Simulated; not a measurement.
Computed results, one entry a study.

**A hypothetical structure for CoAgS2**

The structure is orthorhombic, space group Pmmm (No. 47). Conventional cell: a = 3.347 Å, b = 3.694 Å, c = 6.239 Å, α = 90.00°, β = 90.00°, γ = 90.00°. Ag has 4 S at 2.51 Å nearest. Nearest to Co lie 4 S at 2.19 Å. S has 2 Co at 2.19 Å and 2 Ag at 2.51 Å nearest. Farther neighbours and most contacts between anions are not listed.

```yaml
method: DFT, PBE, plane-wave PAW, files of the set soft_1, scalar-relativistic, ferromagnetic start, cell and ions relaxed at zero pressure; PAW set soft_1 (and 1 further level or step)
program: unnamed code
settings_of_one_run: cutoff 420 eV, 8×7×5 k-mesh, Fermi-Dirac occupations, smearing width 0.05 eV, collinear spin, PAW set soft 1, starting moments 0 2 0 0 μB
cost: 2 runs, 15 s in all on 4 threads of AMD EPYC 9B45 (Zen 5), shared host (the runs of this entry)
notes: The run is spin-polarised, with a total moment of 0.80 μB a cell (absolute 0.91). Bands cross the Fermi level, so it is a metal or semimetal at this level.
space_group_relaxed: Pmmm
conventional_cell: a = 3.347, b = 3.694, c = 6.239 Å; α = 90.0°, β = 90.0°, γ = 90.0°
volume_per_atom: 19.29 Å³ (guess 20.54)
total_moment: 0.80 μB in the cell of 4 atoms
```

CoAgS2 relaxes to Pmmm with a = 3.347, b = 3.694 and c = 6.239 Å. The guessed volume was 7 % too large.

[Logs are printed without paths, hosts, clocks, repeated set-up lines and the standing remarks that a program may print on its own settings, such as how far it seeks lower states.]

[Hosts, paths, dates, database ids (printed as entryN), source tags and the programs' standing remarks are cut or masked in the printed files.]
